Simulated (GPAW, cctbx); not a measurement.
## RbH: deformation density and structure factors from DFT

Question: by how much does bonding change the X-ray structure factors of RbH, how firmly does DFT give the change, and what does a routine refinement make of it?

The structure was built from the rock-salt structure type, with a starting volume within about 10 % of a database entry's, and then relaxed; it need not be the stable form. All numbers below are calculated.

## Step 1: Relax the structure

The density hangs on the geometry, so cell and atoms are relaxed first, with the symmetry held. The cutoff is set higher than for the density because stress converges slowly with plane waves.

Settings: GPAW 26.7.0, PBE, 670 eV, 5×5×5 k-points, Fermi–Dirac width 0.1 eV, BFGS to 0.03 eV/Å.

```text
cell
1.0
     0.000000000    3.086452224    3.086452224
     3.086452224    0.000000000    3.086452224
     3.086452224    3.086452224    0.000000000
Rb H
1 1
Direct
0.000000000 0.000000000 0.000000000
0.500000000 0.500000000 0.500000000
```

```console
$ OMP_NUM_THREADS=1 gpaw python run.py > gpaw.log
```

```text
BFGS:    0       -4.605910        0.118078
BFGS:    1       -4.606475        0.114168
BFGS:    2       -4.611754        0.026754
cell  4.2552 4.2552 4.2552  60.00 60.00 60.00
volume 54.479 A^3, largest force 0.000 eV/A, largest stress 0.16 GPa
```

After 2 steps the volume has changed by -7.4 % and the energy by -0.006 eV; the largest stress left is 0.16 GPa. It took 25 s on 1 core of Intel(R) Xeon(R) Processor @ 2.80GHz (Skylake/Cascade Lake) (shared host), peak memory 0.18 GiB.

Relaxed structure: Fm-3m (no. 225), a = 6.0177 Å, b = 6.0177 Å, c = 6.0177 Å, α = 90.00°, β = 90.00°, γ = 90.00°.

| atom | mult. | x | y | z |
| --- | --- | --- | --- | --- |
| Rb1 | 4 | 0 | 0 | 0 |
| H1 | 4 | 1/2 | 0 | 0 |

## Step 2: The all-electron density

X-rays see the whole electron density, so the PAW density is rebuilt with its core regions. Subtracting spherical free atoms from the same code cancels the cores and leaves the deformation density Δρ, the part due to bonding.

Settings: PBE, 550 eV, 7×7×7 k-points, Fermi–Dirac width 0.1 eV; primitive cell of 2 atoms.

```console
$ OMP_NUM_THREADS=1 gpaw python run.py > gpaw.log
```

```text
|iter:   1|       0s |   -5.541071 | -0.92 |       |
|iter:   2|       1s |   -5.379151 | -2.76 | -0.93 |
|iter:   3|       2s |   -4.593252 | -0.99 | -0.96 |
...
|iter:   7|       5s |   -4.606338c| -6.34 | -3.48 |
|iter:   8|       6s |   -4.606339c| -7.12 | -4.00c|
|iter:   9|       6s |   -4.606339c| -8.05c| -4.92c|
```

```text
grid (48, 48, 48)  electrons 38.000  moved by bonding 0.400 e
deformation density beyond 0.5 A of the nuclei: max 0.118, min -0.017 e/A^3
atom        x       y       z   Voronoi charge  moment
Rb1    0.0000  0.0000  0.0000      0.272       0.00
H 2    0.5000  0.5000  0.5000     -0.272       0.00
mean inner potential of superposed free atoms 10.401 V
total magnetic moment 0.000 muB
```

Deformation density in a plane through the shortest contact of the Rb atom at the origin, in 0.01 e/Å³ (clipped at ±99); x from -1.6 to 4.6 Å, y from 2.4 down to -2.4 Å:

```text
 -1   1   3   7   9   6   2   0  -1  -1   0   0   0  -1  -1   0
 -1   0   1   2   3   2   1  -1  -1  -1  -1   0  -1  -1  -1  -1
 -1  -1  -1   0   0   0  -1  -1  -1  -1  -1   0   0  -1  -1  -1
 -1  -1  -1  -1   0  -1  -1  -1  -1   0   1   2   1   0  -1  -1
 -1  -1  -1   0   0   0  -1  -1   0   1   4   6   4   2   0  -1
  0  -1   0  -1   .   0   0  -1   1   3   9   .  11   5   1   0
  0   0   0   .   .  -1   0   0   1   4  13   .   .   6   2   0
  0  -1   0  -1   .   0   0  -1   1   3   9   .  11   5   1   0
 -1  -1  -1   0   0   0  -1  -1   0   1   4   6   4   2   0  -1
 -1  -1  -1  -1   0  -1  -1  -1  -1   0   1   2   1   0  -1  -1
 -1  -1  -1   0   0   0  -1  -1  -1  -1  -1   0   0  -1  -1  -1
 -1   0   1   2   3   2   0  -1  -1  -1  -1   0  -1  -1  -1  -1
 -1   1   3   7   9   6   2   0  -1  -1   0   0   0  -1  -1   0
```

Atoms in or within 0.15 Å of the plane: Rb (0.0, 0.0), H (3.0, 0.0) Å. Dots mark points within about 0.45 Å of a nucleus; large values next to them are atomic features.

H gains most (-0.27 e) and Rb loses most (+0.27 e), as electronegativity suggests. Such charges fall far short of formal ones, since overlapping free atoms already put density on their neighbours. Along the shortest contact from the Rb atom at the map's origin, Rb–H at 3.01 Å, Δρ is 0.00 e/Å³ at the midpoint; the highest value on the line, +0.12, lies at the edge of the range, 0.5 Å from H, and is an atomic rather than a bond feature: little sits at the middle, as in a polar contact, whose build-up shifts to the more electronegative atom. Point values carry grid noise of about 0.01 e/Å³. The run needed 9 iterations, 14 s.

## Step 3: Structure factors

The Fourier components of Δρ, added to those of the free atoms, give the static X-ray structure factors; the Mott–Bethe relation turns them into the Fourier components V of the potential that fast electrons feel.

```text
static structure factors of the conventional cell: F in electrons, V (Mott-Bethe) in volts
   h  k  l      d  |F| table  |F| free   |F| DFT   change   |V| free  |V| DFT  change %
   1  1  1  3.4743   124.919   125.387   124.115   -1.272     4.726    5.049      6.8
   0  2  0  3.0089   126.406   125.919   127.286    1.367     4.966    4.706     -5.2
   0  2  2  2.1276   113.063   112.590   113.128    0.538     3.752    3.701     -1.4
   1  3  1  1.8144   102.869   103.362   103.055   -0.307     2.814    2.835      0.8
   2  2  2  1.7372   103.896   103.474   103.733    0.259     3.080    3.064     -0.5
   0  4  0  1.5044    97.157    96.778    96.952    0.173     2.629    2.621     -0.3
   1  3  3  1.3806    91.274    91.580    91.409   -0.171     2.101    2.108      0.3
   0  4  2  1.3456    91.919    91.575    91.691    0.116     2.301    2.297     -0.2
   2  4  2  1.2284    87.657    87.337    87.426    0.089     2.052    2.049     -0.1
   3  3  3  1.1581    83.681    83.833    83.726   -0.107     1.697    1.700      0.2
   1  5  1  1.1581    83.681    83.833    83.718   -0.115     1.697    1.701      0.2
   0  4  4  1.0638    80.916    80.626    80.692    0.067     1.699    1.697     -0.1
   1  5  3  1.0172    77.926    77.970    77.897   -0.073     1.437    1.439      0.1
   2  4  4  1.0030    78.115    77.835    77.895    0.060     1.569    1.568     -0.1
```

The largest X-ray change is +1.37 e on 020, 1.1 % of |F|. For electrons V goes as (Z − F)/g², so a change of F counts against Z − F, which is small at low angle and wherever the atoms' terms cancel: |V| of 111 moves by +6.8 % (4.73 to 5.05 V) against -1.0 % in |F|. The last three rows change by 0.07 e or less, against 1.37 e at the top: the effect is concentrated at low angle. The tabulated Hartree–Fock atoms differ from the free DFT atoms by up to 0.49 e, so the choice of reference atom matters too.

## Step 4: The functional ladder

The same geometry is run with other functionals, to see whether the bonding signal is larger than the spread between approximations. Free atoms are LDA for LDA and PBE otherwise. Any other changed setting is in the row's label.

| run | ΔF 020 (e) | ΔF 111 (e) | ΔF 022 (e) | q(H) (e) | moved (e) | time |
| --- | --- | --- | --- | --- | --- | --- |
| PBE | +1.367 | -1.272 | +0.538 | -0.272 | 0.400 | 14 s |
| LDA | +1.247 | -1.193 | +0.472 | -0.258 | 0.373 | 9.9 s |
| RPBE | +1.487 | -1.320 | +0.605 | -0.279 | 0.433 | 12 s |
| PBE 150 eV (unsound) | +1.261 | -1.214 | +0.436 | -0.267 | 0.400 | 5.9 s |

At the base's settings ΔF(020) spans +1.247 to +1.487 e, a spread of 18 % of the PBE value; over the three listed reflections the spread is at most 25 %, so sign and size hold across the functionals. The run marked unsound (cutoff far too low) misses ΔF(020) by 0.106 e. Times are from shared hosts.

## Step 5: Refining ordinary atoms against data with bonding

Routine crystallography fits spherical atoms. To see the bias, intensities are simulated from tabulated atoms plus the DFT change ΔF, so that bonding alone can misfit (3526 reflections of the full sphere, merged to the counts below, to 0.4 Å, 0.5 % proportional noise plus counting noise, assumed isotropic U as listed, Δρ smeared by the mean U) and refined with cctbx over different ranges.

| range | data | R1 | GooF | U Rb1 (true 0.0064) | U H1 (true 0.021) | largest shift (Å) | Δρ max, min (e/Å³) |
| --- | --- | --- | --- | --- | --- | --- | --- |
| all data | 122 | 0.0019 | 1.36 | 0.0064 | 0.0118 | 0.0000 | 0.12, -0.06 |
| low resolution, d > 0.84 | 21 | 0.0026 | 2.73 | 0.0064 | 0.0098 | 0.0000 | 0.10, -0.03 |
| high order, d < 0.75 | 96 | 0.0015 | 0.85 | 0.0064 | 0.0205 | 0.0000 | 0.04, -0.06 |
| occupancies free, d > 0.7 | 31 | 0.0014 | 1.33 | 0.0064 | 0.0368 | 0.0000 | 0.04, -0.05 |

With all data GooF is 1.36, so the misfit of spherical atoms stands above the noise; the top residual peak lies 0.49 Å from H and 2.52 Å from Rb. No U is off by more than 3 s.u. at low resolution. Symmetry fixes every coordinate, so the shifts are zero by construction. With Rb1 held at 1 and the scale free, the other occupancies refine to H1 1.394(0.055), on sites that are all full: they absorb part of the misfit, and only ratios to the fixed site mean anything.

## Step 6: Answer

Bonding moves 0.40 e in the primitive cell of RbH and changes the structure factors of the conventional cell in the table above by at most 1.37 e (020, 1.1 %). The shortest bond, Rb–H, has Δρ = 0.00 e/Å³ at its midpoint, low for a shared bond; with the charge transfer this is a polar contact. At the base's settings ΔF(020) spans +1.247 to +1.487 e, a spread of 18 % of the PBE value; over the three listed reflections the spread is at most 25 %, so sign and size hold across the functionals. With all data GooF is 1.36, so the misfit of spherical atoms stands above the noise. Limits: static density, frozen cores, no spin–orbit coupling.

[Outputs are excerpts: Python notices, other lines and further rows are left out; steps that failed or that the build refused (PBEsol, TPSS) are not shown.]

[Logs are printed without paths, hosts, clocks, repeated set-up lines and the standing remarks that a program may print on its own settings, such as how far it seeks lower states.]
